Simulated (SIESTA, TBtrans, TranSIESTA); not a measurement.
# Transport through Pd(111) with the stacking steps - + - + -, part 2 of 2

Aim: how much does the transmission of Pd(111) with the stacking steps - + - + - hang on the level of theory, and what does each level cost? The current runs along the third cell vector; the first and last atoms are layers of the leads.

SIESTA 5.4.2, TranSIESTA 5.4.2 and TBtrans 5.4.2; PBE, numerical atomic orbitals (DZP), PseudoDojo norm-conserving files converted to PSML; other levels are named step by step (the session's first sound run).

So far, conductance (G₀): step 4 (transmission at zero bias, case PBE, DZP) 0.843; step 6 (case basis DZ) 0.837; step 8 (case energy shift 0.02 Ry) 0.839; step 10 (case basis TZP) 0.843; step 12 (case basis SZP) 0.808.

In doubt: a PseudoDojo file used here is known to give poor structures and forces (steps 14, 15), which bears on pressures, cells, forces and phonons.

### Step 13. The ladder of levels

This step: transmission of one junction over levels of basis, functional and code, with cost (SIESTA post-processed).

The levels are set side by side. They share one geometry, unless a row names other leads, so they differ by the settings that each row names.

Times from shared hosts. Ladder, by row:

```csv
level,program,"T at E_F, sum over listed spins",conductance (G0),r.m.s. of T(E) from the first row,"core-minutes, all zero-bias steps"
"PBE, DZP",TBtrans,0.8449,0.8435,0,35.23
basis DZ,TBtrans,0.8452,0.8372,0.06961,12.9
energy shift 0.02 Ry,TBtrans,0.8222,0.8386,0.01597,34.18
basis TZP,TBtrans,0.8441,0.843,0.00458,58.51
basis SZP,TBtrans,0.789,0.8075,0.04378,12.04
```

1e-10 stands for smaller values and for energies where a level's lead has no channel. Transmission against energy, zero at the Fermi level:

```csv
energy (eV),"PBE, DZP",basis DZ,energy shift 0.02 Ry,basis TZP,basis SZP
-1.000,1.30,1.45,1.30,1.29,1.42
-0.920,1.28,1.44,1.28,1.28,1.35
-0.800,1.32,1.45,1.31,1.32,1.28
-0.720,1.43,1.53,1.40,1.42,1.44
-0.600,1.35,1.49,1.34,1.35,1.29
-0.520,1.32,1.42,1.31,1.32,1.33
-0.440,1.46,1.49,1.43,1.45,1.41
-0.400,1.44,1.49,1.44,1.44,1.40
-0.320,1.32,1.41,1.34,1.32,1.35
-0.200,1.33,1.37,1.36,1.32,1.28
-0.120,1.05,1.02,1.06,1.05,1.02
0.000,0.845,0.845,0.822,0.844,0.789
0.120,0.592,0.554,0.598,0.594,0.559
0.200,0.423,0.415,0.425,0.424,0.406
0.320,0.397,0.396,0.400,0.397,0.394
0.400,0.452,0.479,0.479,0.456,0.395
0.480,0.469,0.483,0.500,0.471,0.441
0.600,0.509,0.506,0.512,0.510,0.505
0.720,0.518,0.521,0.518,0.518,0.507
0.800,0.518,0.520,0.519,0.518,0.517
0.880,0.519,0.519,0.521,0.519,0.521
1.000,0.522,0.520,0.524,0.522,0.520
```

### Step 14. Self-consistent junction, 0 V: scf_mesh = [5, 5, 2]

This step: PBE, numerical atomic orbitals (DZP), PseudoDojo norm-conserving files converted to PSML; open system by non-equilibrium Green functions (TranSIESTA 5.4.2).

Changed here: SCF mesh 5×5×2. A coarser mesh for the density is cheaper.

The input, DEV.fdf:

```
SystemLabel DEV
NumberOfAtoms 18
NumberOfSpecies 1
%block ChemicalSpeciesLabel
  1 46 Pd
%endblock ChemicalSpeciesLabel
LatticeConstant 1.0 Ang
%block LatticeVectors
  2.786001 0.000000 0.000000
  1.393000 2.412747 0.000000
  0.000000 0.000000 40.945681
%endblock LatticeVectors
AtomicCoordinatesFormat Ang
%block AtomicCoordinatesAndAtomicSpecies
  0.000000 0.000000 1.137380 1
  1.393000 0.804249 3.412140 1
  2.786001 1.608498 5.686900 1
  0.000000 0.000000 7.961660 1
  1.393000 0.804249 10.236420 1
  2.786001 1.608498 12.511180 1
  1.393000 0.804249 14.785940 1
  2.786001 1.608498 17.060700 1
  1.393000 0.804249 19.335461 1
  2.786001 1.608498 21.610221 1
  1.393000 0.804249 23.884981 1
  2.786001 1.608498 26.159741 1
  0.000000 0.000000 28.434501 1
  1.393000 0.804249 30.709261 1
  2.786001 1.608498 32.984021 1
  0.000000 0.000000 35.258781 1
  1.393000 0.804249 37.533541 1
  2.786001 1.608498 39.808301 1
%endblock AtomicCoordinatesAndAtomicSpecies
XC.Functional GGA
XC.Authors PBE
PAO.BasisSize DZP
PAO.EnergyShift 0.01 Ry
PAO.SplitNorm 0.15
Mesh.Cutoff 300 Ry
ElectronicTemperature 300 K
Spin non-polarized
MaxSCFIterations 200
SCF.MustConverge true
SCF.DM.Tolerance 0.002
SCF.H.Tolerance 0.03 eV
TS.SCF.DM.Tolerance 0.0001
TS.SCF.H.Tolerance 2.205e-04 Ry
SCF.Mixer.Method Pulay
SCF.Mixer.Weight 0.05
SCF.Mixer.History 10
WriteMullikenPop 1
%block kgrid.MonkhorstPack
  5 0 0 0.0
  0 5 0 0.0
  0 0 2 0.0
%endblock kgrid.MonkhorstPack
%block TS.Elecs
  Left
  Right
%endblock TS.Elecs
%block TS.Elec.Left
  HS ELEC.TSHS
  DM-init bulk
  chemical-potential Left
  semi-inf-direction -A3
  electrode-position 1
  bulk true
  Eta 0.0001 eV
  Out-of-core true
  tbt.Out-of-core false
%endblock TS.Elec.Left
%block TS.Elec.Right
  HS ELEC.TSHS
  DM-init bulk
  chemical-potential Right
  semi-inf-direction +A3
  electrode-position end -1
  bulk true
  Eta 0.0001 eV
  Out-of-core true
  tbt.Out-of-core false
%endblock TS.Elec.Right
%block TS.ChemPots
  Left
  Right
%endblock TS.ChemPots
%block TS.ChemPot.Left
  mu V/2
  contour.eq
    begin
      C-Left
      T-Left
    end
%endblock TS.ChemPot.Left
%block TS.Contour.C-Left
  part circle
  from -110.0 eV + V/2 to -10 kT + V/2
  points 40
  method g-legendre
%endblock TS.Contour.C-Left
%block TS.Contour.T-Left
  part tail
  from prev to inf
  points 10
  method g-fermi
%endblock TS.Contour.T-Left
%block TS.ChemPot.Right
  mu -V/2
  contour.eq
    begin
      C-Right
      T-Right
    end
%endblock TS.ChemPot.Right
%block TS.Contour.C-Right
  part circle
  from -110.0 eV - V/2 to -10 kT - V/2
  points 40
  method g-legendre
%endblock TS.Contour.C-Right
%block TS.Contour.T-Right
  part tail
  from prev to inf
  points 10
  method g-fermi
%endblock TS.Contour.T-Right
TS.Elecs.Neglect.Principal true
TS.Contours.Eq.Pole 2.5 eV
%block TS.Contours.nEq
  neq
%endblock TS.Contours.nEq
%block TS.Contour.nEq.neq
  part line
  from -|V|/2 - 5 kT to |V|/2 + 5 kT
  delta 0.02 eV
  method mid-rule
%endblock TS.Contour.nEq.neq
Diag.ParallelOverK true
SaveElectrostaticPotential true
DM.UseSaveDM true
SolutionMethod transiesta
TS.Voltage 0 eV
TS.SCF.dQ.Converge false
TS.Contours.nEq.Eta 0.005 eV
```

Started as:

```bash
OMP_NUM_THREADS=1 mpirun -n 4 siesta DEV.fdf > dzp.v0.scf0.out
```

Wall time 3.5 min (4 MPI ranks of Arm Neoverse V2, shared host); peak memory 1.1 GiB.

The open region is not held to a fixed charge; it ends 0.0017 electron over neutrality, which is small.

### Step 15. T(E) at 0 V: scf_mesh = [5, 5, 2]

This step: PBE, numerical atomic orbitals (DZP), PseudoDojo norm-conserving files converted to PSML; open system by non-equilibrium Green functions (TBtrans 5.4.2).

The input, TBT.fdf:

```
TS.Voltage 0 eV
%block TBT.k
  18 0 0 0.0
  0 18 0 0.0
  0 0 1 0.0
%endblock TBT.k
%block TBT.Contour.line
  from -1.02 eV to 1.02 eV
  delta 0.04 eV
  method mid-rule
%endblock TBT.Contour.line
TBT.T.Bulk true
TBT.DOS.Gf true
TBT.T.Eig 0
TBT.Elecs.Eta 0.0001 eV
%include DEV.fdf
```

Started as:

```bash
OMP_NUM_THREADS=1 mpirun -n 4 tbtrans TBT.fdf > dzp.v0.tbt0.out
```

Wall time 55 s (4 MPI ranks); peak memory 0.21 GiB.

One spin. Table of transmission by energy, zero at the Fermi level:

energy (eV), transmission and a bar from the least value:
```
   -1.000       1.30 ##########################
   -0.920       1.24 #########################
   -0.880       1.25 #########################
   -0.800       1.29 ##########################
   -0.720       1.40 #############################
   -0.680       1.42 ##############################
   -0.640       1.31 ###########################
   -0.600       1.33 ###########################
   -0.520       1.31 ###########################
   -0.440       1.43 ##############################
   -0.400       1.43 ##############################
   -0.360       1.41 ##############################
   -0.320       1.28 ##########################
   -0.240       1.27 ##########################
   -0.160       1.27 #########################
   -0.120       1.09 ####################
   -0.040       0.94 ################
    0.000       0.87 ##############
    0.040       0.75 ##########
    0.120       0.61 ######
    0.160       0.55 #####
    0.240       0.41 
    0.320       0.40 
    0.360       0.40 
    0.440       0.49 ###
    0.520       0.51 ###
    0.600       0.51 ###
    0.640       0.51 ###
    0.720       0.52 ####
    0.800       0.52 ####
    0.880       0.52 ####
    0.920       0.52 ####
    1.000       0.52 ####
```

The conductance is 0.860 G0, 1.9 % over that of the case PBE, DZP. By hand: Mott's formula S = −(π²k²T/3e) d ln T/dE has the factor 7.33 µV/K × eV at 300 K; T(−0.05 eV) = 0.9657 and T(+0.05 eV) = 0.7404 give a slope of -2.66 per eV and S ≈ 19.5 µV/K, against 18.4 from the full integral. Per area that is a resistance of 0.00101 Ω µm², or 0.405 fΩ m² once the contact resistance of the lead's 1.437 channels (thermal mean) is taken off.

### Step 16. What came out

| Item | Value |
| --- | --- |
| conductance, PBE, DZP | 0.843 G₀ |
| conductance, basis DZ | 0.837 G₀ |
| conductance, energy shift 0.02 Ry | 0.839 G₀ |
| conductance, basis TZP | 0.843 G₀ |
| conductance, basis SZP | 0.808 G₀ |
| conductance, SCF mesh 5×5×2, no harm here | 0.860 G₀ |

In words: The conductance is 0.843 G0 by PBE, DZP and spans 0.808 (basis SZP) to 0.843 G0 (PBE, DZP) over the 5 levels of the ladder counted here; side tests aren't counted. So the choice hardly matters here. In the case PBE, DZP the junction passes 61 % of what the lead's channels allow. Among rungs that give a conductance the cost spans 12 to 59 core-minutes on shared hosts, where costs within about 30 % count as alike and the number of cycles enters too; among the ladder's rungs the cheapest within 10 % of the conductance by PBE, DZP is basis SZP or basis DZ, a match at the Fermi level that need not hold over the whole curve. The geometry stands as built, unrelaxed. The transverse mesh and the energy step were not refined, so the conductance is not shown to be converged. TranSIESTA warns that the electrodes have fewer than the 20 k-points along the current that it recommends. Of the session's 19 records, 5 are not shown: repeated electrode runs and relaxations, cycles of the same form as earlier ones, some side tests of settings, or summaries that rest on unsound runs.

[Logs are printed without paths, hosts, clocks, repeated set-up lines and the standing remarks that a program may print on its own settings, such as how far it seeks lower states.]

[Hosts, paths, dates, database ids (printed as entryN), source tags and the programs' standing remarks are cut or masked in the printed files.]
